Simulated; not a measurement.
# SiTe2 monolayer (2H): phonon inputs changed

Aim: a phonon run on SiTe2 monolayer (2H) at the usual settings, then tests of other inputs against it.

Program: an electronic-structure code. Level of theory: DFT PBEsol, scalar-relativistic, plane waves, PAW. Results are calculated unless marked as measured.

This is a report of a sequence of runs, with most program output left out.

### Step 1. The starting structure

The cell holds 3 atoms: 1 Si and 2 Te. Cell: a = 3.510 Å, b = 3.510 Å, c = 31.000 Å, α = 90.0°, β = 90.0°, γ = 120.0°. Vacuum lies along c.

As a file:

```cif
data_structure
_symmetry_space_group_name_H-M 'P 1'
_symmetry_Int_Tables_number 1
_cell_length_a 3.5095
_cell_length_b 3.5095
_cell_length_c 31.0000
_cell_angle_alpha 90.000
_cell_angle_beta 90.000
_cell_angle_gamma 120.000
_cell_volume 330.66
loop_
_atom_site_label
_atom_site_type_symbol
_atom_site_fract_x
_atom_site_fract_y
_atom_site_fract_z
_atom_site_occupancy
Si1 Si 0.33333 0.66667 0.32258 1
Te2 Te 0.66667 0.33333 0.38374 1
Te3 Te 0.66667 0.33333 0.26142 1
```

### Step 2. Zone-centre response

The cell comes from relaxations at this level that are not shown. The zone centre comes first: it holds the modes that light can see, as far as symmetry allows. No field response is asked, since the mesh shows no gap.

Contents of input.yaml:

```yaml
crystal:
  lattice:
    - [3.5095094193, 0.0, 0.0]
    - [-1.7547547097, 3.0393243119, 0.0]
    - [0.0, 0.0, 31.0]
  atoms:
    - { symbol: Si, position: [0.3333333333, 0.6666666667, 0.3225806452] }
    - { symbol: Te, position: [0.6666666667, 0.3333333333, 0.3837362974] }
    - { symbol: Te, position: [0.6666666667, 0.3333333333, 0.261424993] }
  periodic: [true, true, false]
kpoints:
  mp_grid: { grid: [18, 18, 1] }
hamiltonian:
  xc: pbesol
scf:
  occupations: { method: methfessel_paxton, width: 0.2 }
output:
  eigenvalues: true
phonons:
  method: dfpt
```

Command:

```sh
> dft run input.yaml --threads 4 --pin off --max-ram 14336MiB --backend cpu --events-out ev --progress --plain --runs-dir out
```

It took 64 s on 4 threads of Intel Xeon 6975P-C (Granite Rapids), shared host; peak memory 2.4 GiB; 4 min of CPU time.

Numbers from this step:

```yaml
gap_on_the_k_mesh: 0 eV
sum_rule_residual_before_enforcement: 2.83e-5 eV/Å²
point_group: -6m2
area_per_atom: 3.556 Å²
highest_optical_mode_at_the_zone_centre_no_lo_to_term: 193.6 cm⁻¹
lowest_optical_zone_centre_mode: 61.97 cm⁻¹
```

Patterns of degenerate modes are one choice out of their space. Modes at Γ, with each element's share of the kinetic energy:

```
mode  frequency (cm⁻¹)  symmetry  Si %  Te %
   1               0.0  acoustic    10    90
   2               0.0  acoustic    10    90
   3               0.0  acoustic    10    90
   4              62.0       E''     0   100
   5              62.0       E''     0   100
   6             131.9       A1'     0   100
   7             174.4        E'    90    10
   8             174.4        E'    90    10
   9             193.6      A2''    90    10
```

Displacements in mode 4 (62.0 cm⁻¹), the largest set to 1:
```
Si1  0.00  0.00  0.00
Te2  1.00  0.39  0.00
Te3 -1.00 -0.39  0.00
```

Displacements in mode 8 (174.4 cm⁻¹), the largest set to 1:
```
Si1  0.00  1.00  0.00
Te2  0.00 -0.11  0.00
Te3  0.00 -0.11  0.00
```

Before it was imposed, the acoustic sum rule was missed by 2.8e-5 eV/Å². Small misses are needed for a sound result but don't prove that mesh and cutoff are converged. The lowest optical mode is real, 62.0 cm⁻¹.

### Step 3. Response at finite wavevector

Stability and thermal properties need the whole zone. Linear response on a 6×6×1 q mesh gives force constants as far as a supercell of that size would.

Changes to input.yaml since step 2:

```diff
@@ -20 +20,10 @@
   method: dfpt
+  qmesh: [6, 6, 1]
+  temperatures: { t_max: 1000, t_step: 50 }
+  qpath:
+    path:
+      - [0.0, 0.0, 0.0]
+      - [0.5, 0.0, 0.0]
+      - [0.33333333, 0.33333333, 0.0]
+      - [0.0, 0.0, 0.0]
+    npoints: 10
```

Run time: 14 min. Hardware: 4 threads; peak memory 4.8 GiB; 56 min of CPU time.

This step gave:

- sum-rule residual before enforcement: 2.73e-5 eV/Å²
- lowest frequency on the path: -17.26 cm⁻¹
- highest frequency on the path or at a solved wavevector: 258.4 cm⁻¹
- lowest mode on the q mesh (acoustic modes at Γ apart): -10.15 cm⁻¹

Frequencies (cm⁻¹) solved at each irreducible wavevector; negative means imaginary. Frequencies by wavevector, by row:

```
q in reciprocal lattice units  star  mode 1  mode 2  mode 3  mode 4  mode 5  mode 6  mode 7  mode 8  mode 9
                        0 0 0     1       0       0       0      62      62   131.9   174.4   174.4   193.6
                   0 0.1667 0     6   -10.2    29.4    52.4    63.7    68.6     115   171.4   186.2   194.9
                   0 0.3333 0     6    28.9    45.8      74    75.6      86   103.3   150.2   185.7   233.3
                     0 -0.5 0     3    -8.9    50.1    76.2    87.9    96.4   116.6     124   192.1   257.8
              0.1667 0.1667 0     6    -4.6    45.9    69.3      77    78.4   108.5   187.6   190.7   224.9
              0.1667 0.3333 0    12    37.2      55    58.9    84.1    94.9   103.2   173.8     196   247.5
              0.3333 0.3333 0     2    48.2    63.7    77.9    79.7    99.9   109.8   166.1   204.8   258.4
```

Symmetry leaves 7 wavevectors to solve. The lowest mode among them, the acoustic zeros apart, lies at q = (0, 0.167, 0) and is imaginary, 10.2i cm⁻¹, so the energy falls along it. Between them the interpolated path dips to 17i cm⁻¹.

### Step 4. Test: Raman by displacements

The change under test: Raman by displacements. Against the base run the input also has a cap on SCF iterations.

input.yaml, the sections that differ from step 3:

```yaml
scf:
  occupations: { method: methfessel_paxton, width: 0.2 }
  max_iter: 90
phonons:
  method: fd
  supercell: [1, 1, 1]
  raman: true
# crystal, kpoints, hamiltonian, output: as in step 3
```

The job ended after 0.02 s (4 threads; peak memory 0.046 GiB).

The program refused the input before any cycle.

The program's message: “Error: invalid value for `phonons.raman`: set with method: fd — Raman tensors are formed of the response to a field inside a basis, which finite displacements do not solve; remove raman or use method: …”

The fault put into the input: Raman tensors asked of finite displacements.

### Step 5. Test: symmetry off

The change under test: symmetry off. The result should not change, only the cost. Against the base run the input also has no q mesh.

Changes to input.yaml since step 4:

```diff
@@ -9,2 +9,3 @@
     - { symbol: Te, position: [0.6666666667, 0.3333333333, 0.261424993] }
+  symmetry: { detect: false }
   periodic: [true, true, false]
@@ -16,3 +17,2 @@
   occupations: { method: methfessel_paxton, width: 0.2 }
-  max_iter: 90
 output:
@@ -20,4 +20,2 @@
 phonons:
-  method: fd
-  supercell: [1, 1, 1]
-  raman: true
+  method: dfpt
```

Elapsed: 2.6 min, on 4 threads; peak memory 3.8 GiB; 9.8 min of CPU time.

This step gave:

- sum-rule residual before enforcement: 1.84e-5 eV/Å²

Patterns of degenerate modes are one choice out of their space. The modes at Γ (shares of kinetic energy by element, %):

(Unchanged from step 2.)

With symmetry off the modes at Γ move by less than 0.1 cm⁻¹.

### Step 6. Test: listed wavevectors

The change under test: listed wavevectors. Wavevectors can be solved one by one, with no interpolation.

Changes to input.yaml since step 5:

```diff
@@ -9,3 +9,2 @@
     - { symbol: Te, position: [0.6666666667, 0.3333333333, 0.261424993] }
-  symmetry: { detect: false }
   periodic: [true, true, false]
@@ -21 +20,2 @@
   method: dfpt
+  qpoints: [[0.5, 0, 0], [0.5, 0.5, 0], [0.25, 0, 0]]
```

Elapsed: 14 s, on 4 threads; peak memory 1.8 GiB.

The run ended with an error after its SCF cycle had converged; no result of it is taken.

The program's message: “the 18x18x1 k mesh cannot serve 1 of the 3 requested q, among them q = (0.25, 0, 0) of phonons.qpoints (the mesh's divisions times q: (4.5, 0, 0)), which it misses, and this state has partly filled ba …”

### Step 7. Results

| Property | Result |
| --- | --- |
| highest optical mode at the zone centre (no LO-TO term), base | 194 cm⁻¹ |
| lowest optical zone-centre mode, base | 62.0 cm⁻¹ |
| highest optical mode at the zone centre (no LO-TO term), symmetry off | 194 cm⁻¹ |
| lowest optical zone-centre mode, symmetry off | 62.0 cm⁻¹ |

In words: With Raman by displacements the run was refused at the start: Raman tensors asked of finite displacements. With symmetry off the modes at Γ move by less than 0.1 cm⁻¹. With listed wavevectors the run ended with an error. The base run itself has imaginary modes: it ran to its end, but the structure is not a minimum. With no gap, or one that is small against the smearing, the frequencies hang on the k mesh and the smearing, most of all near Kohn anomalies. In a sheet or slab the interpolated bending branch near Γ is rough, since the rotational sum rule isn't imposed. Spin-orbit coupling is left out, which can matter for the heavy elements here. A phonon run warned that its eigensolver left some bands unconverged in a pass. The starting cell was built on a prototype and not taken from a measurement. These are harmonic frequencies at zero temperature: anharmonic shifts, linewidths and thermal expansion are left out.

[Logs are printed without paths, hosts, clocks, repeated set-up lines and the standing remarks that a program may print on its own settings, such as how far it seeks lower states.]

[Hosts, paths, dates, database ids (printed as entryN), source tags and the programs' standing remarks are cut or masked in the printed files.]
